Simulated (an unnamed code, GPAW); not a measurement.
## Cs/Ti(0001) in an electric field

Aim: the dipole that a field along the normal induces in Cs/Ti(0001).

Calculated with GPAW 26.7.0 and the unnamed code; unnamed-code plane waves; slab in vacuum with a dipole correction, relaxation; PAW set soft_1, in the first sound run; inputs show where later runs differ.

This is a report of a sequence of runs, with most program output left out.

### 1. Starting point

The cell holds 17 atoms: 16 Ti and 1 Cs. Its edges and angles: a = 5.900 Å, b = 5.900 Å, c = 28.912 Å, α = 90.0°, β = 90.0°, γ = 60.0°. Vacuum lies along c.

### 2. Relaxing the atoms

Forces are removed first; all later runs use this geometry. The lowest 12 atoms are held at bulk positions and keep their forces.

input.yaml

```yaml
crystal:
  lattice:
    - [5.9, 0.0, 0.0]
    - [2.95, 5.1095498823, 0.0]
    - [0.0, 0.0, 28.9119650788]
  atoms:
    - { symbol: Ti, position: [0.3333333334, 0.3333333334, 0.311289806] }
    - { symbol: Ti, position: [0.0, 0.0, 0.3923047074] }
    - { symbol: Ti, position: [0.3333333334, 0.3333333334, 0.4733196088] }
    - { symbol: Ti, position: [0.0, 0.0, 0.5543345102] }
    - { symbol: Ti, position: [0.3333333334, 0.8333333333, 0.311289806] }
    - { symbol: Ti, position: [0.0, 0.5, 0.3923047074] }
    - { symbol: Ti, position: [0.3333333334, 0.8333333333, 0.4733196088] }
    - { symbol: Ti, position: [0.0, 0.5, 0.5543345102] }
    - { symbol: Ti, position: [0.8333333334, 0.3333333334, 0.311289806] }
    - { symbol: Ti, position: [0.5, 0.0, 0.3923047074] }
    - { symbol: Ti, position: [0.8333333334, 0.3333333334, 0.4733196088] }
    - { symbol: Ti, position: [0.5, 0.0, 0.5543345102] }
    - { symbol: Ti, position: [0.8333333334, 0.8333333333, 0.311289806] }
    - { symbol: Ti, position: [0.5, 0.5, 0.3923047074] }
    - { symbol: Ti, position: [0.8333333334, 0.8333333333, 0.4733196088] }
    - { symbol: Ti, position: [0.5, 0.5, 0.5543345102] }
    - { symbol: Cs, position: [0.3333333333, 0.3333333333, 0.688710194] }
kpoints:
  mp_grid: { grid: [6, 6, 1] }
hamiltonian:
  xc: pbe
  pseudopotentials: { kind: paw, paw: { folder: soft_1 } }
scf:
  occupations: { method: fermi_dirac, width: 0.1 }
efield:
  axis: 3
  dipole_correction: true
  ramp_width: 0.05
relax:
  f_tol: 0.02
  max_steps: 60
  constraints: [{ sites: [0, 1, 2, 4, 5, 6, 8, 9, 10, 12, 13, 14] }]
output:
  write_potential: true
  write_density: true
  volumetric_format: npy
```

Launch:

```sh
dft run input.yaml --threads 4 --pin off --max-ram 8192MiB --backend cpu --events-out ev --progress --plain --runs-dir out
```

The job ended after 3.2 min (4 threads of Arm Neoverse V1, shared host; peak memory 2.4 GiB; 13 min of CPU time).

The steps of the relaxation:

```
step  energy less that of the first step (eV)  largest force component (eV/Å)
   1                                   0.0000                          0.4370
   2                                  -0.1794                          0.3827
   3                                  -0.2147                          0.3137
   4                                  -0.2595                          0.0986
   5                                  -0.2628                          0.0425
   6                                  -0.2634                          0.0073
```

The run keeps the 6 symmetry operations that it works with, so distortions that break them were not tested.

The atoms that moved most (Å):

| atom | dx | dy | dz | length |
| --- | --- | --- | --- | --- |
| Cs17 | 0.000 | 0.000 | -0.557 | 0.557 |
| Ti8 | 0.007 | -0.004 | -0.156 | 0.156 |
| Ti12 | 0.000 | 0.009 | -0.156 | 0.156 |
| Ti16 | -0.007 | -0.004 | -0.156 | 0.156 |
| Ti4 | 0.000 | 0.000 | -0.101 | 0.101 |

This step gave:

| Item | Value |
| --- | --- |
| free energy | -45659.4861 eV |
| smearing term TS | 1.003 eV |
| symmetry operations | 6 |
| upper work function | 1.600 eV |
| lower work function | 4.418 eV |
| dipole along the normal | 0.4695 e·Å |
| dipole field | 0.09748 V/Å |
| vacuum level above | 4.489 eV |
| vacuum level below | 7.307 eV |

The electrostatic potential energy of an electron (with the applied field's), less the Fermi level, planar mean oscillates, so the rows of the table below give means over windows of 1 Å about each position, cut where the curve ends. Its maxima inside the range that stand out by 2 % of the span (Å: eV): 2.5: 4.42, 10.1: -0.228, 12.6: -0.445, 14.7: -1.17, 17.6: 2.86. Its minima: 9.0: -14.1, 11.3: -13.8, 13.7: -13.8, 15.9: -14.0, 19.5: -2.68.

The electrostatic potential energy of an electron (with the applied field's), less the Fermi level, planar mean by z; means over each step:

```
z (Å)  electrostatic potential energy of an electron (with the applied field's), less the Fermi level, planar mean (eV)
    0                                                                                                              3.51
    1                                                                                                              4.36
    2                                                                                                              4.42
    3                                                                                                              4.42
    4                                                                                                              4.42
    5                                                                                                              4.41
    6                                                                                                              4.33
    7                                                                                                              3.63
    8                                                                                                             -1.98
    9                                                                                                             -12.4
   10                                                                                                             -2.77
   11                                                                                                             -10.2
   12                                                                                                             -6.45
   13                                                                                                             -6.10
   14                                                                                                             -10.5
   15                                                                                                             -4.34
   16                                                                                                             -12.2
   17                                                                                                            -0.554
   18                                                                                                              2.18
   19                                                                                                             -1.67
   20                                                                                                             -1.60
   21                                                                                                             0.907
   22                                                                                                              1.43
   23                                                                                                              1.55
   24                                                                                                              1.59
   25                                                                                                              1.60
   26                                                                                                              1.60
   27                                                                                                              1.60
   28                                                                                                              1.70
```

The valence density, planar mean oscillates, so the rows of the table below give means over windows of 2.39 Å about each position, cut where the curve ends. Its maxima inside the range that stand out by 2 % of the span (Å: e/Å³): 9.0: 1.53, 11.3: 1.51, 13.7: 1.52, 15.9: 1.53, 19.1: 0.147. Its minima: 10.1: 0.192, 12.6: 0.189, 14.7: 0.219, 17.9: 0.0387.

Valence density, planar mean against z; means over each step:

| z (Å) | valence density, planar mean (e/Å³) |
| --- | --- |
| 3.58 | 2.3e-5 |
| 5.97 | 0.00469 |
| 8.36 | 0.589 |
| 10.75 | 0.676 |
| 13.14 | 0.677 |
| 15.53 | 0.684 |
| 17.92 | 0.0838 |
| 20.31 | 0.0740 |
| 22.70 | 8.7e-4 |
| 25.09 | 4.2e-5 |

The relaxation lowered the energy of the cell by 0.263 eV.

### 3. The slab's potential

With the geometry fixed, the planar mean of the potential gives the vacuum level on each side.

This step: GPAW, PAW setups; slab in vacuum (GPAW 26.7.0).

run.py

```python
import json
import numpy as np
from ase import Atoms
from gpaw import GPAW, PW

slab = Atoms(
    ['Ti', 'Ti', 'Ti', 'Ti', 'Ti', 'Ti', 'Ti', 'Ti', 'Ti', 'Ti', 'Ti', 'Ti', 'Ti', 'Ti', 'Ti', 'Ti', 'Cs'],
    positions=[
        [2.95000, 1.70318, 9.00000],
        [0.00000, 0.00000, 11.34230],
        [2.95000, 1.70318, 13.68460],
        [0.00000, 0.00000, 15.92575],
        [4.42500, 4.25796, 9.00000],
        [1.47500, 2.55477, 11.34230],
        [4.42500, 4.25796, 13.68460],
        [1.48249, 2.55045, 15.87074],
        [5.90000, 1.70318, 9.00000],
        [2.95000, 0.00000, 11.34230],
        [5.90000, 1.70318, 13.68460],
        [2.95000, 0.00865, 15.87074],
        [7.37500, 4.25796, 9.00000],
        [4.42500, 2.55477, 11.34230],
        [7.37500, 4.25796, 13.68460],
        [4.41751, 2.55045, 15.87074],
        [2.95000, 1.70318, 19.35450]],
    cell=[[5.9, 0.0, 0.0], [2.95, 5.10955, 0.0], [0.0, 0.0, 28.91197]],
    pbc=[True, True, False])

slab.calc = GPAW(mode=PW(400), xc='PBE', kpts={'size': (6, 6, 1), 'gamma': True},
                 occupations={'name': 'fermi-dirac', 'width': 0.1}, nbands='160%',
                 convergence={'density': 1e-05}, maxiter=200,
                 poissonsolver={'dipolelayer': 'xy'},
                 symmetry={'tolerance': 1e-3}, txt='slab.txt')
result = {}
energy = slab.get_potential_energy()
fermi = slab.calc.get_fermi_level()
v = slab.calc.get_electrostatic_potential().mean((0, 1)) - fermi
n = slab.calc.get_pseudo_density().mean((0, 1))
L = slab.cell[2, 2]
z = np.arange(len(v)) * L / len(v)
low, high = slab.positions[:, 2].min(), slab.positions[:, 2].max()
below, above = np.interp([low - 6.8, high + 6.8], z, v)
slopes = [np.interp(x, z, np.gradient(v, z)) for x in (low - 6.8, high + 6.8)]
eps = np.array([[slab.calc.get_eigenvalues(k, s) for k in range(len(slab.calc.get_ibz_k_points()))]
                for s in range(slab.calc.get_number_of_spins())]) - fermi
top, bottom = eps[eps < 0].max(), eps[eps > 0].min()
dipole = slab.get_dipole_moment()[2]
print(f'energy {energy:.4f} eV, Fermi level {fermi:.4f} eV, dipole {dipole:.5f} e A')
print(f'potential 6.8 A off the faces, from the Fermi level: lower {below:.4f} eV, upper {above:.4f} eV')
print(f'slope of the potential there: lower {slopes[0]:.5f}, upper {slopes[1]:.5f} eV/A')
print(f'nearest levels on the mesh: {top:.4f} and {bottom:.4f} eV')
print('magnetic moment', round(slab.get_magnetic_moment(), 3))
result.update(energy=energy, fermi=fermi, dipole=dipole, below=below, above=above, slopes=slopes, edges=[top, bottom],
              z=z.tolist(), v=v.tolist(), n=n.tolist(), positions=slab.positions.tolist(),
              forces=slab.get_forces(apply_constraint=False).tolist(), moments=slab.get_magnetic_moments().tolist())
json.dump(result, open('result.json', 'w'))
```

Launch:

```sh
OMP_NUM_THREADS=1 OPENBLAS_NUM_THREADS=1 python run.py
```

Numbers from this step:

- dipole along the normal: 0.4691 e·Å
- levels nearest the Fermi level on the mesh: -0.02997, 3.49e-4 eV from the Fermi level
- upper work function: 1.603 eV
- lower work function: 4.422 eV

The electrostatic potential energy of an electron (without an applied field's), less the Fermi level, planar mean oscillates, so the rows of the table below give means over windows of 1 Å about each position, cut where the curve ends. Its maxima inside the range that stand out by 2 % of the span (Å: eV): 0.5: 4.42, 10.2: -0.195, 12.5: -0.397, 14.8: -1.15, 17.7: 2.87. Its minima: 9.0: -19.7, 11.4: -19.5, 13.7: -19.4, 15.8: -19.5, 19.4: -9.60.

The electrostatic potential energy of an electron (without an applied field's), less the Fermi level, planar mean by z; means over each step:

| z (Å) | electrostatic potential energy of an electron (without an applied field's), less the Fermi level, planar mean (eV) |
| --- | --- |
| 0 | 3.89 |
| 1 | 4.42 |
| 2 | 4.42 |
| 3 | 4.42 |
| 4 | 4.42 |
| 5 | 4.41 |
| 6 | 4.33 |
| 7 | 3.64 |
| 8 | -1.65 |
| 9 | -15.4 |
| 10 | -2.35 |
| 11 | -12.3 |
| 12 | -6.82 |
| 13 | -6.33 |
| 14 | -12.8 |
| 15 | -3.98 |
| 16 | -15.1 |
| 17 | -0.285 |
| 18 | 2.20 |
| 19 | -5.39 |
| 20 | -3.37 |
| 21 | 0.909 |
| 22 | 1.42 |
| 23 | 1.55 |
| 24 | 1.59 |
| 25 | 1.60 |
| 26 | 1.60 |
| 27 | 1.60 |
| 28 | 1.61 |

The pseudo valence density, planar mean oscillates, so the rows of the table below give means over windows of 2.36 Å about each position, cut where the curve ends. Its maxima inside the range that stand out by 2 % of the span (Å: e/Å³): 9.0: 1.62, 11.4: 1.62, 13.7: 1.62, 15.8: 1.61, 18.8: 0.157, 19.7: 0.156. Its minima: 10.3: 0.195, 12.4: 0.191, 14.8: 0.219, 18.0: 0.0394, 19.3: 0.106.

Pseudo valence density, planar mean against z; means over each step:

```csv
z (Å),"pseudo valence density, planar mean (e/Å³)"
3.54,2.1e-5
5.90,0.00397
8.26,0.563
10.62,0.681
12.98,0.680
15.34,0.710
17.70,0.0987
20.06,0.0869
22.42,0.00134
24.78,6.5e-5
```

Force by atom:

```
atom  x (eV/Å)  y (eV/Å)  z (eV/Å)   size
 Ti1     0.000     0.000     0.546  0.546
 Ti2     0.000     0.000    -0.691  0.691
 Ti3     0.000     0.000    -0.002  0.002
 Ti4     0.000     0.000     0.014  0.014
 Ti5     0.001     0.000     0.543  0.543
 Ti6    -0.009     0.005    -0.713  0.713
 Ti7    -0.062     0.036     0.191  0.204
 Ti8    -0.002     0.001     0.025  0.026
 Ti9     0.000     0.001     0.543  0.543
Ti10     0.000    -0.011    -0.713  0.713
Ti11     0.000    -0.071     0.191  0.204
Ti12     0.000    -0.002     0.025  0.026
Ti13    -0.001     0.000     0.543  0.543
Ti14     0.009     0.005    -0.713  0.713
Ti15     0.062     0.036     0.191  0.204
Ti16     0.002     0.001     0.025  0.026
Cs17     0.000     0.000     0.003  0.003
```

The potential is flat to 8.4e-4 eV/Å where it is read, so the vacuum is wide enough. The geometry is the other program's minimum; here the largest force on a free atom is 0.026 eV/Å.

### 4. In a field

A uniform field along the normal polarises the slab; the atoms stay fixed, so this is the electronic response alone.

Edit run.py of step 3 so:

```diff
@@ -4,2 +4,3 @@
 from gpaw import GPAW, PW
+from gpaw.external import ConstantElectricField
 
@@ -32,2 +33,3 @@
                  poissonsolver={'dipolelayer': 'xy'},
+                 external=ConstantElectricField(-0.2, [0, 0, 1]),
                  symmetry={'tolerance': 1e-3}, txt='slab.txt')
```

This step gave:

- dipole along the normal: -0.08987 e·Å
- levels nearest the Fermi level on the mesh: -0.02959, 3.10e-4 eV from the Fermi level
- potential below the slab, the applied field's own ramp left out: 2.877 eV from the Fermi level
- potential above the slab, the applied field's own ramp left out: 3.409 eV from the Fermi level

The electrostatic potential energy of an electron (without an applied field's), less the Fermi level, planar mean oscillates, so the rows of the table below give means over windows of 2.36 Å about each position, cut where the curve ends. Its maxima inside the range that stand out by 2 % of the span (Å: eV): 10.2: -1.05, 12.5: -0.782, 14.8: -1.08, 17.8: 3.51. Its minima: 9.0: -20.8, 11.4: -20.1, 13.7: -19.6, 15.8: -19.2, 19.4: -8.59.

Electrostatic potential energy of an electron (without an applied field's), less the Fermi level, planar mean against z; means over each step:

```
z (Å)  electrostatic potential energy of an electron (without an applied field's), less the Fermi level, planar mean (eV)
 1.18                                                                                                                2.90
 3.54                                                                                                                2.88
 5.90                                                                                                                2.75
 8.26                                                                                                               -7.68
10.62                                                                                                               -9.02
12.98                                                                                                               -8.63
15.34                                                                                                               -8.77
17.70                                                                                                                1.25
20.06                                                                                                               -2.04
22.42                                                                                                                3.07
24.78                                                                                                                3.38
27.14                                                                                                                3.41
```

Force by atom:

| atom | x (eV/Å) | y (eV/Å) | z (eV/Å) | size |
| --- | --- | --- | --- | --- |
| Ti1 | 0.000 | 0.000 | 0.546 | 0.546 |
| Ti2 | 0.000 | 0.000 | -0.689 | 0.689 |
| Ti3 | 0.000 | 0.000 | 0.003 | 0.003 |
| Ti4 | 0.000 | 0.000 | 0.011 | 0.011 |
| Ti5 | 0.001 | -0.001 | 0.543 | 0.543 |
| Ti6 | -0.010 | 0.006 | -0.711 | 0.711 |
| Ti7 | -0.062 | 0.036 | 0.193 | 0.206 |
| Ti8 | -0.004 | 0.002 | 0.022 | 0.023 |
| Ti9 | 0.000 | 0.001 | 0.543 | 0.543 |
| Ti10 | 0.000 | -0.011 | -0.711 | 0.711 |
| Ti11 | 0.000 | -0.072 | 0.193 | 0.206 |
| Ti12 | 0.000 | -0.005 | 0.022 | 0.023 |
| Ti13 | -0.001 | -0.001 | 0.543 | 0.543 |
| Ti14 | 0.010 | 0.006 | -0.711 | 0.711 |
| Ti15 | 0.062 | 0.036 | 0.193 | 0.206 |
| Ti16 | 0.004 | 0.002 | 0.022 | 0.023 |
| Cs17 | 0.000 | 0.000 | 0.015 | 0.015 |

The dipole is now -0.0899 e Å, against 0.47 in the run without a field.

(Part 1 of 2 ends here.)

[Logs are printed without paths, hosts, clocks, repeated set-up lines and the standing remarks that a program may print on its own settings, such as how far it seeks lower states.]

[Hosts, paths, dates, database ids (printed as entryN), source tags and the programs' standing remarks are cut or masked in the printed files.]
